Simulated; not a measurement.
# Simulated STM of Ni(110)-(1x3)-Cu surface alloy, part 5 of 5

Wanted: filled- and empty-state images of Ni(110)-(1x3)-Cu surface alloy.

Plane-wave DFT, PBE, built-in PAW (the session's first sound run).

So far, work function, upper face (eV): step 2 (relaxation, PBE) 4.58; step 3 (band densities for the images, PBE) 4.57; step 4 (another functional: hamiltonian.xc = "lda") 4.96.

## (7) Varying the input

Level of this step: plane-wave DFT, PBE, built-in PAW; Tersoff-Hamann images.

Another changed input: it repeats the earlier run that gave the images with scf.occupations.width from 0.05 removed and scf.occupations.method from fermi_dirac to tetrahedron; its output block differs too.

Contents of input.yaml:

```yaml
crystal:
  lattice:
    - [10.56, 0.0, 0.0]
    - [0.0, 2.4890158698, 0.0]
    - [0.0, 0.0, 22.4060317396]
  atoms:
    - { symbol: Ni, position: [1.7e-09, 0.0, 0.3793621333], spin: 0.7 }
    - { symbol: Ni, position: [0.3333333317, 0.0, 0.3793621333], spin: 0.7 }
    - { symbol: Ni, position: [0.6666666667, 0.0, 0.3793621333], spin: 0.7 }
    - { symbol: Ni, position: [0.1666666667, 0.5, 0.4349055669], spin: 0.7 }
    - { symbol: Ni, position: [0.5000000017, 0.5, 0.4349055669], spin: 0.7 }
    - { symbol: Ni, position: [0.8333333317, 0.5, 0.4349055669], spin: 0.7 }
    - { symbol: Ni, position: [2.20806e-05, 0.0, 0.4890402771], spin: 0.7 }
    - { symbol: Ni, position: [0.3333112527, 0.0, 0.4890402771], spin: 0.7 }
    - { symbol: Ni, position: [0.6666666667, 0.0, 0.488752473], spin: 0.7 }
    - { symbol: Ni, position: [0.1666666667, 0.5, 0.5477400797], spin: 0.7 }
    - { symbol: Ni, position: [0.5001081099, 0.5, 0.5469204606], spin: 0.7 }
    - { symbol: Ni, position: [0.8332252234, 0.5, 0.5469204606], spin: 0.7 }
    - { symbol: Ni, position: [-0.0006472102, 0.0, 0.5963961686], spin: 0.7 }
    - { symbol: Ni, position: [0.3339805436, 0.0, 0.5963961686], spin: 0.7 }
    - { symbol: Cu, position: [0.6666666667, 0.0, 0.600971314] }
magnetization:
  spin_polarized: true
kpoints:
  mp_grid: { grid: [6, 24, 1] }
hamiltonian:
  xc: pbe
scf:
  occupations: { method: tetrahedron }
  convergence: { dr2_threshold: 1.0e-09 }
  n_extra_bands: 30
efield:
  axis: 3
  dipole_correction: true
  ramp_position: 0.97
  ramp_width: 0.06
output:
  band_densities: [{ e_range: [-1.0, 0] }, { e_range: [0, 1.0] }]
  write_potential: true
  write_density: true
  volumetric_format: npy
```

Started as:

```console
> dft run input.yaml --threads 8 --pin off --max-ram 12288MiB --backend cpu --events-out ev --progress --plain --runs-dir out
```

Numbers of over 12 decimals in the logs are rounded to 6 here.

Output:

```text
Warning: the band count 166 (scf.n_extra_bands) hosts the net moment |M| = 9.8000 μB (N_el = 271) but caps the reachable moment at 2·n_bands − N_el = 61.0000 μB, below the 169 bands that the automatic rule leaves for it — a moment growing past the seed, or the majority channel's smearing tail, pins there with fewer empty majority states than that count leaves; raise or omit scf.n_extra_bands unless the cap is intended
scf.n_extra_bands = 30 over 136 filled bands (N_el = 271.0): the run solves 166 bands
Engine: dft, aarch64-unknown-linux-gnu
Pseudopotentials: kind: paw
Pseudopotential: Ni, paw, valence charge 18, recommended cutoff 420 eV (normal), Ni.paw
Pseudopotential: Cu, paw, valence charge 19, recommended cutoff 420 eV (normal), Cu.paw
Functional definition: PBE
  parameter kappa = 0.804
  parameter beta = 0.066725
  exchange = pbe_x(kappa = kappa, mu = beta*pi^2/3)
  correlation = pbe_c(beta = beta)
Crystal: 15 atoms, lattice volume = 588.920 Å³
Basis set: ecut = 420 eV, 11497 PW (Γ)
Bands: 166, of which v1, the nominal top of the filled ones, is band 136 counted from 1 (135 counted from 0)
Symmetry: 4 space group operations
k-points: 52 of 144
Non-local potential: Ni, projectors of the file, l = 0: 3, l = 1: 2, l = 2: 3, l = 3: 1
Non-local potential: Cu, projectors of the file, l = 0: 3, l = 1: 2, l = 2: 3, l = 3: 1
PAW form: soft (Blöchl's): semilocal exchange-correlation on the pseudo side does not see the compensation charge
PAW one-centre angular grid: Ni, 590 points (default); XC on 64 Gauss nodes
PAW one-centre angular grid: Cu, 590 points (default); XC on 64 Gauss nodes
Initial density: superposition of atomic densities (neutral atoms: chi_scale 0, normalization atom)
Starting moments: Σ|m| = 9.8 μB on 14 of 15 sites
Initial wavefunctions: pseudopotential atomic-orbital guess
Functional: x = pbe(κ = 0.804, μ = 0.219515), c = pbe(β = 0.066725)
SCF iter   1: F=—  HF=-88407.491999 eV  |F-HF|=—  |Δ(HF+E_count)|=         —  Δρ=2.25e-1 (↑1.96e-1 ↓2.25e-1)  dr2=1.63e3  dr2_m=8.68e0  M=1.277 μB ∫|m|=1.820 μB  β_m=0.30  ethr=3.10e-3  p=0.000 e·Å  D=1.14e-7 V/Å  ΔV_dip=-0.00 eV  dr2_dipole=1.03e2  V_vac-E_F(+/−)=8.45/8.45 eV  ⟨swp⟩=10.5  Hψ=84946  notcnv=0  defer=956
efield: sawtooth ramp at fractional position 0.9700 (set: `efield.ramp_position`, or a place that a band, a saddle search or an elastic batch's reference lends), width 0.0600; the density the first Hamiltonian is built on has a dipole p = 0.000 e·Å; the dipole correction subtracts the counter field D = 1.14e-7 V/Å, which shifts the + side's vacuum level by -0.00 eV against the − side's; the planar-averaged density in the ramp window peaks in size at 8.8e-6 e/Å³
preconditioner: auto → none  [metal: no gap  n_scr=108 (ndim 8)  ℏωp=18.8 eV  f_vac=0.644  sad-step TF]
[...]
spin-set hold released at iteration 19 (site moments' squared step at or under half its running peak, from the soft ceiling on): the magnetisation degrees of freedom join the quasi-Newton model from the next iteration; the mixer history was flushed
[...]
SCF iter  94: F=—  HF=-88373.894372 eV  |F-HF|=—  |Δ(HF+E_count)|=   1.33e-5  Δρ=8.91e-5 (↑1.27e-5 ↓8.91e-5)  dr2=1.12e-4  dr2_m=9.15e-6  M=9.678 μB ∫|m|=11.026 μB  β_m=1.20  ethr=3.08e-8  p=-0.014 e·Å  D=-4.28e-3 V/Å  ΔV_dip=0.10 eV  dr2_dipole=1.69e-5  V_vac-E_F(+/−)=4.57/4.47 eV  ⟨swp⟩=2.1  Hψ=18413  notcnv=0  defer=2047  κ⁻¹=4.2e-5(r=8)
SCF iter  95: F=—  HF=-88373.894409 eV  |F-HF|=—  |Δ(HF+E_count)|=   3.65e-5  Δρ=8.69e-5 (↑2.44e-5 ↓8.69e-5)  dr2=8.54e-5  dr2_m=6.18e-6  M=9.681 μB ∫|m|=11.031 μB  β_m=1.20  ethr=3.08e-8  p=-0.014 e·Å  D=-4.38e-3 V/Å  ΔV_dip=0.10 eV  dr2_dipole=6.60e-7  V_vac-E_F(+/−)=4.57/4.47 eV  ⟨swp⟩=2.8  Hψ=22697  notcnv=0  defer=2052  κ⁻¹=4.8e-5(r=8)
SCF iter  96: F=—  HF=-88373.894376 eV  |F-HF|=—  |Δ(HF+E_count)|=   3.25e-5  Δρ=2.02e-4 (↑3.44e-5 ↓2.02e-4)  dr2=5.64e-4  dr2_m=3.94e-5  M=9.677 μB ∫|m|=11.025 μB  β_m=1.20  ethr=3.08e-8  p=-0.014 e·Å  D=-4.23e-3 V/Å  ΔV_dip=0.09 eV  dr2_dipole=3.01e-5  V_vac-E_F(+/−)=4.57/4.47 eV  ⟨swp⟩=3.4  Hψ=23802  notcnv=0  defer=2053  κ⁻¹=3.3e-3(r=8)
SCF iter  97: F=—  HF=-88373.894386 eV  |F-HF|=—  |Δ(HF+E_count)|=   9.63e-6  Δρ=5.69e-5 (↑9.72e-6 ↓5.69e-5)  dr2=3.42e-5  dr2_m=3.88e-6  M=9.678 μB ∫|m|=11.027 μB  β_m=1.20  ethr=3.08e-8  p=-0.014 e·Å  D=-4.29e-3 V/Å  ΔV_dip=0.10 eV  dr2_dipole=4.29e-6  V_vac-E_F(+/−)=4.57/4.47 eV  ⟨swp⟩=2.9  Hψ=17642  notcnv=0  defer=2051  κ⁻¹=5.1e-4(r=8)
SCF iter  98: F=—  HF=-88373.894594 eV  |F-HF|=—  |Δ(HF+E_count)|=   2.08e-4  Δρ=6.34e-5 (↑1.33e-5 ↓6.34e-5)  dr2=3.73e-5  dr2_m=3.79e-6  M=9.679 μB ∫|m|=11.028 μB  β_m=1.20  ethr=1.26e-8  p=-0.014 e·Å  D=-4.25e-3 V/Å  ΔV_dip=0.10 eV  dr2_dipole=2.19e-6  V_vac-E_F(+/−)=4.57/4.47 eV  ⟨swp⟩=10.8  Hψ=71384  notcnv=0  κ⁻¹=2.6e-3(r=8)
SCF iter  99: F=—  HF=-88373.894598 eV  |F-HF|=—  |Δ(HF+E_count)|=   3.96e-6  Δρ=1.21e-4 (↑2.99e-5 ↓1.21e-4)  dr2=2.33e-4  dr2_m=1.23e-5  M=9.680 μB ∫|m|=11.030 μB  β_m=1.20  ethr=1.26e-8  p=-0.014 e·Å  D=-4.23e-3 V/Å  ΔV_dip=0.09 eV  dr2_dipole=2.31e-5  V_vac-E_F(+/−)=4.57/4.47 eV  ⟨swp⟩=2.0  Hψ=43763  notcnv=0  κ⁻¹=2.6e-3(r=8)
SCF iter 100: F=—  HF=-88373.894598 eV  |F-HF|=—  |Δ(HF+E_count)|=   6.20e-8  Δρ=8.24e-5 (↑1.15e-5 ↓8.24e-5)  dr2=1.05e-4  dr2_m=7.59e-6  M=9.679 μB ∫|m|=11.028 μB  β_m=1.20  ethr=1.26e-8  p=-0.014 e·Å  D=-4.31e-3 V/Å  ΔV_dip=0.10 eV  dr2_dipole=2.02e-5  V_vac-E_F(+/−)=4.57/4.47 eV  ⟨swp⟩=1.2  Hψ=37657  notcnv=0  κ⁻¹=2.3e-3(r=8)
Error: did not converge after 100 iterations: dr2 = 1.05e-4 (threshold 1.00e-9), under the density mixer `broyden`, which `scf.mixing.algorithm: auto` chose by the deck's other keys (type `scf.mixing.algorithm: broyden` to keep it); raise `scf.max_iter`, which need not help a stalled SCF, or adjust the mixing (`scf.mixing`) or, under a smearing, its width (`scf.occupations.width`, in either direction: another width is another result); this SCF holds its density and magnetisation to the symmetry operations that it keeps, and cannot end on a state that breaks one of them: if the state sought breaks one, re-run with `crystal.symmetry.detect: [rest of the remark cut]
```

Elapsed: 20 min, on 8 threads of Arm Neoverse V2, shared host; peak memory 8 GiB.

Residual by cycle:

cycle, log10 residual and a bar from the least value:
```
        1        3.2 ##############################
       10        1.9 ########################
       19        1.6 #######################
       28        0.9 ####################
       37        0.0 ################
       46       -0.8 #############
       55       -2.2 ########
       64       -2.5 ######
       73       -3.1 ####
       82       -2.8 #####
       91       -3.7 #
      100       -4.0
```

No converged result was reached; the numbers in the log don't describe the system.

After 100 cycles the residual stands at 1.1e-4, against 0.068 at cycle 51 and a least value of 3.4e-5.

The program's message: “Error: did not converge after 100 iterations: dr2 = 1.05e-4 (threshold 1.00e-9), under the density mixer `broyden`, which `scf.mixing.algorithm: auto` chose by the deck's other keys (type `scf.mixing. …”

## (8) Summary of results

```yaml
work_function: 4.57 eV
filled_states_sample_bias_minus_0p3_v_setpoint_the_mean_density_at_2p5_a: corrugation 0.39 Å, highest over Ni
filled_states_sample_bias_minus_0p3_v_setpoint_the_mean_density_at_4_a: corrugation 0.16 Å, highest over Ni
filled_states_sample_bias_minus_1_v_setpoint_the_mean_density_at_2p5_a: corrugation 0.36 Å, highest over Cu
filled_states_sample_bias_minus_1_v_setpoint_the_mean_density_at_4_a: corrugation 0.13 Å, highest over Cu
filled_states_sample_bias_minus_2_v_setpoint_the_mean_density_at_2p5_a: corrugation 0.34 Å, highest over Cu
filled_states_sample_bias_minus_2_v_setpoint_the_mean_density_at_4_a: corrugation 0.15 Å, highest over Cu
empty_states_sample_bias_plus_0p3_v_setpoint_the_mean_density_at_2p5_a: corrugation 0.39 Å, highest over Ni
empty_states_sample_bias_plus_0p3_v_setpoint_the_mean_density_at_4_a: corrugation 0.15 Å, highest over Ni
empty_states_sample_bias_plus_1_v_setpoint_the_mean_density_at_2p5_a: corrugation 0.33 Å, highest over Ni
empty_states_sample_bias_plus_1_v_setpoint_the_mean_density_at_4_a: corrugation 0.13 Å, highest over Ni
empty_states_sample_bias_plus_2_v_setpoint_the_mean_density_at_2p5_a: corrugation 0.38 Å, highest over Cu
empty_states_sample_bias_plus_2_v_setpoint_the_mean_density_at_4_a: corrugation 0.17 Å, highest over Cu
```

What this shows: The bright spots lie over Ni or, by bias and height, over Cu in the filled states and over Ni or, by bias and height, over Cu in the empty states, with corrugations from 0.13 to 0.39 Å. Between 3 and 5 Å the density falls as exp(−2κz) with κ from 0.93 to 1.22 Å⁻¹, so the current drops by a factor of 6.5 to 12 per ångström. A spin-polarised tip changes the corrugation; over all biases run the largest change is from 0.39 to 0.34 Å. The Tersoff-Hamann model takes an s-wave tip and leaves out forces between tip and sample. Images nearer than 3 Å are at the edge of what it can describe. The in-plane cell was held at the value typed in, not relaxed. The magnetic order is the one reached from the typed start; other orders were not compared.

[Logs are printed without paths, hosts, clocks, repeated set-up lines and the standing remarks that a program may print on its own settings, such as how far it seeks lower states.]

[Hosts, paths, dates, database ids (printed as entryN), source tags and the programs' standing remarks are cut or masked in the printed files.]
